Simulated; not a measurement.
## Graphene/graphane periodic stack (74 atoms): a short ab initio trajectory

Aim: follow graphene/graphane periodic stack (74 atoms) for a short time with forces from DFT, then look at structure and electrons in the last frame.

Main program and level: unnamed code; Kohn-Sham DFT, PBE+D4, PAW (set soft_2), plane waves.

**1. The starting structure**

The cell holds 74 atoms: 50 C and 24 H. Its edges and angles: a = 8.834 Å, b = 8.834 Å, c = 8.340 Å, α = 90.0°, β = 90.0°, γ = 120.0°. It derives from C and CH. 13 cells of graphene (a = 2.46 Å, strained -0.40 %) and 12 cells of graphane (a = 2.54 Å, +0.40 %) on one hexagonal cell, twist 16.10 deg; facing planes 2.82, 2.84 Å apart; periodic along z; displaced by a Gaussian of 0.01 Å. Regions: layer 1, 26 atoms (26 C); layer 2, 48 atoms (24 C and 24 H).

**2. Dynamics started at 900 K**

A Langevin thermostat couples each atom to a heat bath, at the price of damped dynamics. The time step is 0.5 fs, short enough for the stretching of bonds to hydrogen.

The input, input.yaml:

```yaml
crystal:
  lattice:
    - [8.8342, 0.0, 0.0]
    - [-4.4171, 7.65064, 0.0]
    - [0.0, 0.0, 8.34]
  atoms:
    - { symbol: C, position: [0.25515, 0.89513, 0.99996] }
    - { symbol: C, position: [0.20566, 0.71752, 0.99917] }
    - { symbol: C, position: [0.3337, 0.66723, 0.00064] }
    - { symbol: C, position: [0.28386, 0.48637, 0.001] }
    - { symbol: C, position: [0.56316, 0.9758, 0.99802] }
    - { symbol: C, position: [0.51312, 0.79449, 0.99837] }
    - { symbol: C, position: [0.17848, 0.12792, 0.00137] }
    - { symbol: C, position: [0.12961, 0.94937, 0.00081] }
    - { symbol: C, position: [0.40853, 0.43524, 0.99944] }
    - { symbol: C, position: [0.35946, 0.25728, 0.9986] }
    - { symbol: C, position: [0.64286, 0.74332, 0.99906] }
    - { symbol: C, position: [0.58806, 0.56419, 0.0005] }
    - { symbol: C, position: [0.87004, 0.04867, 0.00044] }
    - { symbol: C, position: [0.82177, 0.87096, 0.00064] }
    - { symbol: C, position: [0.48672, 0.20385, 0.0002] }
    - { symbol: C, position: [0.43495, 0.0241, 0.99981] }
    - { symbol: C, position: [0.71721, 0.51406, 0.99965] }
    - { symbol: C, position: [0.66768, 0.33352, 0.99893] }
    - { symbol: C, position: [0.94807, 0.82003, 0.99851] }
    - { symbol: C, position: [0.89769, 0.64127, 0.00044] }
    - { symbol: C, position: [0.79714, 0.2828, 0.0] }
    - { symbol: C, position: [0.7413, 0.10222, 0.99975] }
    - { symbol: C, position: [0.0251, 0.59063, 0.99854] }
    - { symbol: C, position: [0.97642, 0.41165, 0.00083] }
    - { symbol: C, position: [0.10345, 0.35964, 0.99966] }
    - { symbol: C, position: [0.05069, 0.17912, 0.00026] }
    - { symbol: C, position: [0.09957, 0.91955, 0.5289] }
    - { symbol: C, position: [0.10059, 0.755, 0.4689] }
    - { symbol: H, position: [0.10301, 0.92117, 0.66018] }
    - { symbol: H, position: [0.09947, 0.75381, 0.33668] }
    - { symbol: C, position: [0.26937, 0.25549, 0.5263] }
    - { symbol: C, position: [0.26729, 0.08744, 0.47241] }
    - { symbol: H, position: [0.26778, 0.25459, 0.65873] }
    - { symbol: H, position: [0.26701, 0.08849, 0.34019] }
    - { symbol: C, position: [0.09891, 0.41966, 0.52474] }
    - { symbol: C, position: [0.09996, 0.25366, 0.47136] }
    - { symbol: H, position: [0.10016, 0.42078, 0.65885] }
    - { symbol: H, position: [0.09794, 0.25305, 0.33913] }
    - { symbol: C, position: [0.26569, 0.75213, 0.52623] }
    - { symbol: C, position: [0.26593, 0.58681, 0.47135] }
    - { symbol: H, position: [0.26725, 0.75414, 0.65859] }
    - { symbol: H, position: [0.26489, 0.58411, 0.33721] }
    - { symbol: C, position: [0.43336, 0.0878, 0.52761] }
    - { symbol: C, position: [0.43341, 0.92092, 0.47065] }
    - { symbol: H, position: [0.43582, 0.08835, 0.65937] }
    - { symbol: H, position: [0.4345, 0.92104, 0.33888] }
    - { symbol: C, position: [0.43434, 0.58795, 0.52704] }
    - { symbol: C, position: [0.43288, 0.41876, 0.47058] }
    - { symbol: H, position: [0.43329, 0.58737, 0.65903] }
    - { symbol: H, position: [0.43373, 0.42103, 0.33694] }
    - { symbol: C, position: [0.60117, 0.91897, 0.52807] }
    - { symbol: C, position: [0.60064, 0.75472, 0.46986] }
    - { symbol: H, position: [0.60172, 0.92133, 0.65905] }
    - { symbol: H, position: [0.60039, 0.75443, 0.33988] }
    - { symbol: C, position: [0.76866, 0.25328, 0.52631] }
    - { symbol: C, position: [0.76722, 0.08864, 0.47172] }
    - { symbol: H, position: [0.7693, 0.25664, 0.66191] }
    - { symbol: H, position: [0.76849, 0.08774, 0.33667] }
    - { symbol: C, position: [0.60159, 0.42251, 0.52584] }
    - { symbol: C, position: [0.59947, 0.25438, 0.47142] }
    - { symbol: H, position: [0.60202, 0.42184, 0.65787] }
    - { symbol: H, position: [0.60085, 0.25506, 0.33729] }
    - { symbol: C, position: [0.76978, 0.75458, 0.52833] }
    - { symbol: C, position: [0.7664, 0.58646, 0.46797] }
    - { symbol: H, position: [0.76697, 0.75362, 0.65851] }
    - { symbol: H, position: [0.7682, 0.58618, 0.33669] }
    - { symbol: C, position: [0.93296, 0.08495, 0.52618] }
    - { symbol: C, position: [0.93204, 0.91984, 0.47038] }
    - { symbol: H, position: [0.93384, 0.08521, 0.66009] }
    - { symbol: H, position: [0.93534, 0.92018, 0.33828] }
    - { symbol: C, position: [0.93393, 0.58817, 0.52751] }
    - { symbol: C, position: [0.93449, 0.42059, 0.47178] }
    - { symbol: H, position: [0.93558, 0.58758, 0.66032] }
    - { symbol: H, position: [0.93456, 0.42009, 0.33854] }
kpoints:
  mp_grid: { grid: [1, 1, 1] }
hamiltonian:
  xc: pbe
  dispersion: d4
scf:
  occupations: { method: gaussian, width: 0.05 }
output:
  forces: true
md:
  timestep: 0.5
  n_steps: 71
  ensemble: nvt_langevin
  temperature: 900
  initial_velocities: maxwell_boltzmann
  seed: 4050
```

Run with:

```sh
$ dft run input.yaml --threads 4 --pin off --max-ram 8192MiB --backend cpu --events-out ev --progress --plain --runs-dir out
```

Numbers of over 12 decimals in the logs are rounded to 6 here.

The log of the run:

```text
Warning: md: disabling space-group detection — thermal motion breaks the input geometry's symmetry, so no spatial operation reduces the k-mesh or symmetrises the density; time reversal is kept, so that k and −k are solved as one point where they differ and the mesh holds both, and exact exchange and, on two spinor components, a DFT+U term hold to it where the run has them: [...]
Engine: dft, aarch64-unknown-linux-gnu
Pseudopotentials: kind: paw
Pseudopotential: C, paw, valence charge 4, recommended cutoff 420 eV (normal), C.paw
Pseudopotential: H, paw, valence charge 1, recommended cutoff 420 eV (normal), H.paw
[... 5 lines on functional and potentials left out ...]
Crystal: 74 atoms, lattice volume = 563.678 Å³
Basis set: ecut = 420 eV, 11037 PW (Γ), exchange–correlation on 120×120×120 points (8 copies of the dense FFT grid, shifted against one another)
Bands: 186, of which v1, the nominal top of the filled ones, is band 112 counted from 1 (111 counted from 0)
Symmetry: 1 space group operations
k-points: 1
[... 5 lines on functional and potentials left out ...]
Initial density: superposition of atomic densities (neutral atoms: chi_scale 0, normalization atom), corrected by the library's trained network
Initial wavefunctions: pseudopotential atomic-orbital guess
Functional: x = pbe(κ = 0.804, μ = 0.219515), c = pbe(β = 0.066725)
SCF iter   1: F=—  HF=-12940.351505 eV  |F-HF|=—  |Δ(HF+E_count)|=         —  Δρ=4.99e-3  dr2=8.85e-1  ethr=1.77e-3  ⟨swp⟩=6.0  Hψ=810  notcnv=0  defer=22
preconditioner: auto → Resta (q_TF=auto, 2.339 Å⁻¹)  ε∞=3.1  [insulator: Δε(μ)=3.417 eV  Ē_g=16.066 eV  σ=0.050 eV  W_gap=1.00  n_scr=132 (ndim 8)  ℏωp=23.4 eV  f_vac=0.039  D(μ)=0.00/eV (n_scr^D=0)  ε∞_Penn≈3.1]
SCF iter   2: F=—  HF=-12940.119490 eV  |F-HF|=—  |Δ(HF+E_count)|=   2.32e-1  Δρ=3.09e-3  dr2=3.37e-1  ethr=3.95e-4  ⟨swp⟩=1.0  Hψ=214  notcnv=0  defer=65
SCF iter   3: F=—  HF=-12939.961531 eV  |F-HF|=—  |Δ(HF+E_count)|=   1.58e-1  Δρ=1.06e-3  dr2=2.42e-2  ethr=1.50e-4  ⟨swp⟩=2.0  Hψ=200  notcnv=0  defer=67
SCF iter   4: F=—  HF=-12939.951805 eV  |F-HF|=—  |Δ(HF+E_count)|=   9.73e-3  Δρ=5.46e-4  dr2=2.77e-3  ethr=1.08e-5  ⟨swp⟩=3.0  Hψ=310  notcnv=0  defer=68
SCF iter   5: F=—  HF=-12939.951907 eV  |F-HF|=—  |Δ(HF+E_count)|=   1.02e-4  Δρ=2.57e-4  dr2=6.53e-4  ethr=1.24e-6  ⟨swp⟩=2.0  Hψ=227  notcnv=0  defer=68
SCF iter   6: F=—  HF=-12939.951944 eV  |F-HF|=—  |Δ(HF+E_count)|=   3.66e-5  Δρ=5.81e-5  dr2=2.72e-5  ethr=2.92e-7  ⟨swp⟩=2.0  Hψ=185  notcnv=0  defer=68
SCF iter   7: F=—  HF=-12939.952147 eV  |F-HF|=—  |Δ(HF+E_count)|=   2.04e-4  Δρ=2.44e-5  dr2=4.14e-6  ethr=1.22e-8  ⟨swp⟩=2.0  Hψ=230  notcnv=0  defer=68
SCF iter   8: F=—  HF=-12939.952148 eV  |F-HF|=—  |Δ(HF+E_count)|=   4.72e-7  Δρ=4.10e-6  dr2=7.50e-8  ethr=1.85e-9  ⟨swp⟩=2.0  Hψ=226  notcnv=0  defer=68
SCF iter   9: F=-12939.952148 eV  HF=-12939.952148 eV  |F-HF|=7.43e-9  |Δ(HF+E_count)|=   1.84e-7  Δρ=1.71e-6  dr2=2.23e-8  ethr=3.30e-11  ⟨swp⟩=4.0  Hψ=503  notcnv=0
SCF 1 converged in 9 iterations: F = -12939.952148 eV  dr2 = 2.23e-8
  greatest PAW one-centre occupation: 0.682 electrons in one spin orbital (limit 2), on the C atom at site 8 (counted from 0), in its partial waves of l = 0
md step     0: t =     0.00 fs  T =   887.8 K  F+E_penalty+E_count = -12939.95214786 eV  E_kin = 8.492382 eV  (9 SCF iters)
[... from here on, the SCF cycles and remarks between the steps are left out ...]
md step     1: t =     0.50 fs  T =   870.5 K  F+E_penalty+E_count = -12939.85629245 eV  E_kin = 8.326749 eV  (7 SCF iters, 3 dispersion substeps)
md step     2: t =     1.00 fs  T =   840.2 K  F+E_penalty+E_count = -12939.57943427 eV  E_kin = 8.036664 eV  (8 SCF iters, 3 dispersion substeps)
md step     3: t =     1.50 fs  T =   786.3 K  F+E_penalty+E_count = -12939.16233810 eV  E_kin = 7.521446 eV  (7 SCF iters, 3 dispersion substeps)
md step     4: t =     2.00 fs  T =   726.8 K  F+E_penalty+E_count = -12938.65360495 eV  E_kin = 6.951637 eV  (7 SCF iters, 3 dispersion substeps)
md step     5: t =     2.50 fs  T =   666.1 K  F+E_penalty+E_count = -12938.09468481 eV  E_kin = 6.370935 eV  (5 SCF iters, 3 dispersion substeps)
md step     6: t =     3.00 fs  T =   597.4 K  F+E_penalty+E_count = -12937.51904055 eV  E_kin = 5.713862 eV  (5 SCF iters, 3 dispersion substeps)
md step     7: t =     3.50 fs  T =   536.2 K  F+E_penalty+E_count = -12936.94213305 eV  E_kin = 5.129045 eV  (5 SCF iters, 3 dispersion substeps)
md step     8: t =     4.00 fs  T =   488.3 K  F+E_penalty+E_count = -12936.35922894 eV  E_kin = 4.670816 eV  (5 SCF iters, 3 dispersion substeps)
md step     9: t =     4.50 fs  T =   425.5 K  F+E_penalty+E_count = -12935.79959628 eV  E_kin = 4.070256 eV  (5 SCF iters, 3 dispersion substeps)
md step    10: t =     5.00 fs  T =   378.2 K  F+E_penalty+E_count = -12935.29585639 eV  E_kin = 3.617104 eV  (7 SCF iters, 3 dispersion substeps)
md step    11: t =     5.50 fs  T =   347.5 K  F+E_penalty+E_count = -12934.85255593 eV  E_kin = 3.324220 eV  (5 SCF iters, 3 dispersion substeps)
md step    12: t =     6.00 fs  T =   314.9 K  F+E_penalty+E_count = -12934.47479911 eV  E_kin = 3.012110 eV  (5 SCF iters, 3 dispersion substeps)
md step    13: t =     6.50 fs  T =   283.7 K  F+E_penalty+E_count = -12934.16763577 eV  E_kin = 2.713897 eV  (5 SCF iters, 3 dispersion substeps)
md step    14: t =     7.00 fs  T =   274.2 K  F+E_penalty+E_count = -12933.93455511 eV  E_kin = 2.622445 eV  (5 SCF iters, 3 dispersion substeps)
md step    15: t =     7.50 fs  T =   261.1 K  F+E_penalty+E_count = -12933.78869702 eV  E_kin = 2.497161 eV  (5 SCF iters, 3 dispersion substeps)
md step    16: t =     8.00 fs  T =   256.7 K  F+E_penalty+E_count = -12933.72788767 eV  E_kin = 2.455496 eV  (5 SCF iters, 3 dispersion substeps)
md step    17: t =     8.50 fs  T =   257.6 K  F+E_penalty+E_count = -12933.74769580 eV  E_kin = 2.464065 eV  (5 SCF iters, 3 dispersion substeps)
md step    18: t =     9.00 fs  T =   271.9 K  F+E_penalty+E_count = -12933.85307454 eV  E_kin = 2.600945 eV  (5 SCF iters, 3 dispersion substeps)
md step    19: t =     9.50 fs  T =   296.7 K  F+E_penalty+E_count = -12934.05600402 eV  E_kin = 2.838330 eV  (5 SCF iters, 3 dispersion substeps)
md step    20: t =    10.00 fs  T =   325.1 K  F+E_penalty+E_count = -12934.35133691 eV  E_kin = 3.109322 eV  (7 SCF iters, 3 dispersion substeps)
md step    21: t =    10.50 fs  T =   351.3 K  F+E_penalty+E_count = -12934.71808523 eV  E_kin = 3.360710 eV  (5 SCF iters, 3 dispersion substeps)
md step    22: t =    11.00 fs  T =   401.9 K  F+E_penalty+E_count = -12935.13119962 eV  E_kin = 3.843820 eV  (5 SCF iters, 3 dispersion substeps)
md step    23: t =    11.50 fs  T =   435.5 K  F+E_penalty+E_count = -12935.53956686 eV  E_kin = 4.165730 eV  (5 SCF iters, 3 dispersion substeps)
md step    24: t =    12.00 fs  T =   477.6 K  F+E_penalty+E_count = -12935.89663644 eV  E_kin = 4.568015 eV  (5 SCF iters, 3 dispersion substeps)
[...]
md step    64: t =    32.00 fs  T =   587.1 K  F+E_penalty+E_count = -12935.25299234 eV  E_kin = 5.615989 eV  (5 SCF iters, 3 dispersion substeps)
md step    65: t =    32.50 fs  T =   573.3 K  F+E_penalty+E_count = -12935.12435840 eV  E_kin = 5.484037 eV  (5 SCF iters, 3 dispersion substeps)
md step    66: t =    33.00 fs  T =   552.8 K  F+E_penalty+E_count = -12934.96394700 eV  E_kin = 5.287764 eV  (5 SCF iters, 3 dispersion substeps)
md step    67: t =    33.50 fs  T =   547.6 K  F+E_penalty+E_count = -12934.81281928 eV  E_kin = 5.237512 eV  (5 SCF iters, 3 dispersion substeps)
md step    68: t =    34.00 fs  T =   549.5 K  F+E_penalty+E_count = -12934.71234668 eV  E_kin = 5.255835 eV  (5 SCF iters, 3 dispersion substeps)
md step    69: t =    34.50 fs  T =   560.6 K  F+E_penalty+E_count = -12934.68187514 eV  E_kin = 5.362374 eV  (5 SCF iters, 3 dispersion substeps)
md step    70: t =    35.00 fs  T =   572.8 K  F+E_penalty+E_count = -12934.72814195 eV  E_kin = 5.479048 eV  (8 SCF iters, 3 dispersion substeps)
md step    71: t =    35.50 fs  T =   606.2 K  F+E_penalty+E_count = -12934.81551399 eV  E_kin = 5.798122 eV  (8 SCF iters, 3 dispersion substeps)
SCF converged after 8 iterations
Free energy (F): -12934.815514 eV
Harris-Foulkes:  -12934.815514 eV  (|F-HF|=1.04e-10)
Internal energy: -12934.815514 eV  (E = F + TS)
E sigma→0 (E₀):  -12934.815514 eV
Fermi energy:    5.547567 eV
--- Per-component energies (eV) ---
  E_band       = -737.222843
  E_kinetic    = 4910.992760
  E_local      = -10104.091427  (includes V_loc(G=0)·N_el)
  E_nonlocal   = 1398.167711
  E_hartree    = 3343.092197
  E_xc         = -2632.177874
  E_vxc        = -3272.402037  (∫ρ·V_xc dr)
  E_paw        = -4979.884175  (= ΣΔE_a)
  E_vpaw       = -356.041581  (= ΣTr[D̂ρ^β])
  E_aug_tail   = -0.032765  (compensation charges beyond the density's cutoff)
  E_ewald      = -4862.822246
  E_disp       = -8.059696  (pairwise vdW)
  E_smearing   = -0.000000  (= −TS)
  E_closure    = 0.000000  (closes the sum)
  Σ components = -12934.815514   (vs F -12934.815514, Δ=0.00e0)
--- Forces (eV/Å), atoms counted from 1 ---
  atom   1  C      0.10725735    -1.40594939     0.96306974
  atom   2  C      0.73469682    -1.07137396    -0.82136348
  atom   3  C     -3.17446028     1.17626214    -0.28634910
  atom   4  C      2.65459762     0.30974519     0.05750780
  atom   5  C      2.11972602     0.29528355     1.67694788
  atom   6  C      0.61571841     0.80960420     0.76536284
  atom   7  C      1.34520431    -0.70583659    -0.18878735
  atom   8  C     -1.27920345    -1.41221642    -0.08079624
  atom   9  C     -1.22847277    -1.29573997    -0.55038870
  atom  10  C      0.04587586     1.20602103    -0.35823882
  atom  11  C     -2.64943696    -0.75840990    -0.79289271
  atom  12  C      0.61470219     1.41686805     1.28502675
  atom  13  C      1.95056265     0.56728101     0.34680377
  atom  14  C      0.25952062     1.33968983     0.30264049
[...]
atom  73  H      0.28903591     0.27682178     2.68273085
  atom  74  H     -0.28858374    -0.22137499    -1.96816504
  max |Σ_I F_I| component: 1.22e-5 eV/Å
--- MD trajectory: 71 steps, t = 0.0 → 35.5 fs ---
  final state: T = 606.2 K   F+E_penalty+E_count = -12934.81551399 eV   E_kin = 5.798122 eV
```

Elapsed: 5.3 min, on 4 threads of Arm Neoverse V1, shared host; peak memory 0.65 GiB; 20 min of CPU time.

In the SCF lines HF is the Harris–Foulkes energy and dr2 the Hartree energy of the density residual, in eV; the loop may stop once dr2 is under the threshold and the program's other checks hold. Hψ counts applications of the Hamiltonian.

The program notes that it switched symmetry off.

Rows from the run:

```tsv
time (fs)	T (K)	potential (meV/atom)
0.0	888	0.0
2.5	666	25.1
4.5	426	56.1
7.0	274	81.3
9.5	297	79.7
12.0	478	54.8
14.0	571	46.7
16.5	553	53.6
19.0	477	64.5
21.5	449	73.5
23.5	473	69.2
26.0	575	58.4
28.5	584	60.9
31.0	596	61.5
33.0	553	67.4
35.5	606	69.4
```

Mean square displacement from the first frame to the last: C 0.0098 Å², H 0.030 Å².

The mean square displacement by time lag:

```tsv
time lag (fs)	C (Å²)	H (Å²)
0.50	2.8e-5	3.2e-4
1.00	1.1e-4	0.00125
1.50	2.5e-4	0.00277
2.50	6.7e-4	0.00734
3.00	9.4e-4	0.0103
4.00	0.00161	0.0171
4.50	0.00199	0.0209
5.50	0.00284	0.0287
6.00	0.00330	0.0327
7.00	0.00425	0.0405
7.50	0.00474	0.0443
8.50	0.00573	0.0517
9.00	0.00623	0.0552
9.50	0.00672	0.0587
10.50	0.00767	0.0653
11.00	0.00813	0.0684
12.00	0.00900	0.0744
12.50	0.00940	0.0772
13.50	0.0101	0.0823
14.00	0.0105	0.0845
15.00	0.0111	0.0881
15.50	0.0114	0.0894
16.50	0.0118	0.0908
17.00	0.0120	0.0909
18.00	0.0123	0.0899
```

The drift taken off is the plain mean over atoms, not the centre of mass, so with hydrogen in the cell the heavy atoms' values at short lags are too large.

Over the second half of 36 fs the temperature averages 535 K, rising from about 467 to 572 K (means over the first and last quarter of that half). From first frame to last H has the largest mean square displacement, 0.030 Å² at the end; the farthest move is 0.39 Å. The mean temperature of 535 K lies well off the 900 K of the input, so the thermostat hasn't yet brought the run to equilibrium. The run spans 0.04 ps, too short for its means to be equilibrium values.

**3. Distances and neighbours late in the run**

The g(r) is a mean over the second half; what follows it is taken at the last frame.

Density 1.84 g/cm³, 7.617 Å³ an atom.

Mean of 13 frames. Pair distribution functions g(r), in bins of 0.1 Å:

```tsv
r (Å)	total	C-C	C-H	H-H
0.95	0.01	0.00	0.03	0.00
1.05	1.07	0.00	2.44	0.00
1.15	2.02	0.00	4.62	0.00
1.25	0.05	0.00	0.11	0.00
1.35	1.07	2.33	0.00	0.00
1.45	2.60	5.70	0.00	0.00
1.55	1.72	3.76	0.00	0.00
1.65	0.28	0.60	0.00	0.00
1.75	0.01	0.03	0.00	0.00
1.85	0.00	0.00	0.00	0.00
1.95	0.10	0.00	0.22	0.00
2.05	0.67	0.00	1.48	0.20
2.15	1.15	0.00	2.50	0.51
2.25	0.69	0.00	1.26	1.37
2.35	0.73	0.70	0.34	2.44
2.45	2.30	4.14	0.13	3.39
2.55	1.97	2.90	0.55	3.84
2.65	1.29	0.89	1.42	2.53
2.75	1.37	0.48	2.26	1.53
2.85	1.70	1.31	2.20	1.32
2.95	1.23	0.91	1.38	2.01
3.05	0.93	0.45	1.10	2.25
3.15	0.59	0.05	0.90	1.66
3.25	0.62	0.00	1.33	0.40
3.35	0.60	0.00	1.37	0.00
3.45	0.49	0.00	1.11	0.00
3.55	0.39	0.01	0.88	0.03
3.65	0.45	0.35	0.63	0.12
3.75	0.96	1.44	0.61	0.38
3.85	0.74	0.99	0.52	0.61
3.95	0.89	1.16	0.62	0.90
4.05	0.87	0.55	1.21	0.89
4.15	1.09	0.79	1.43	0.99
4.25	1.45	1.65	1.34	1.02
4.35	1.32	1.38	1.26	1.33
4.45	1.38	1.42	1.25	1.76
4.55	1.20	0.97	1.30	1.78
4.65	1.01	0.85	0.99	1.74
4.75	0.85	0.89	0.63	1.59
4.85	1.00	1.47	0.45	1.23
4.95	1.06	1.48	0.61	1.07
5.05	1.26	1.80	0.77	0.98
5.15	1.33	1.83	0.90	0.95
5.25	1.08	1.15	1.11	0.71
```

Bonds by pair of elements; cutoffs follow the first minimum of g(r), held within bounds set by covalent radii, and pairs that aren't listed don't count as bonded:

```tsv
pair A-B	cutoff (Å)	bonds	mean length (Å)	spread (Å)	shortest (Å)	B about A	A about B
C-C	1.98	75	1.48	0.075	1.33	3	3
C-H	1.39	24	1.10	0.036	1.03	0.48	1
```

How many atoms have how many bonded neighbours:

```tsv
element	mean	1	3	4
C	3.48	0	26	24
H	1	24	0	0
```

Bond angles, per cent of each kind in bins of 5°:

```tsv
angle (°)	C-C-C	C-C-H
95–100	0.0	11.1
100–105	1.3	23.6
105–110	12.0	37.5
110–115	29.3	20.8
115–120	31.3	4.2
120–125	25.3	2.8
125–130	0.7	0.0
```

Bond angles (no mean is given where the spread exceeds 20°):

```tsv
angle	count	mean (°)	spread (°)
C-C-C	150	116	5.2
C-C-H	72	107	5.5
```

Bond length by coordination (bonds to H left out):

```tsv
element	coordination	atoms	mean bond length (Å)
C	3	26	1.42
C	4	24	1.54
```

Rings of the network by King's shortest-path rule, up to 12 atoms, one path for each pair of neighbours; H, halogens, alkali and alkaline-earth atoms are left out, and the last column divides by all other atoms, bonded or not:

```tsv
ring size (atoms)	rings	per network atom
6	25	0.5
```

Counting bonds as in the table, 52 % of C atoms have 3 and all H atoms have 1 bonded neighbour. The C-C-C angle averages 116° with a spread of 5°. All rings counted have 6 atoms.

(Part 1 of 2 ends here.)

[Logs are printed without paths, hosts, clocks, repeated set-up lines and the standing remarks that a program may print on its own settings, such as how far it seeks lower states.]

[Hosts, paths, dates, database ids (printed as entryN), source tags and the programs' standing remarks are cut or masked in the printed files.]
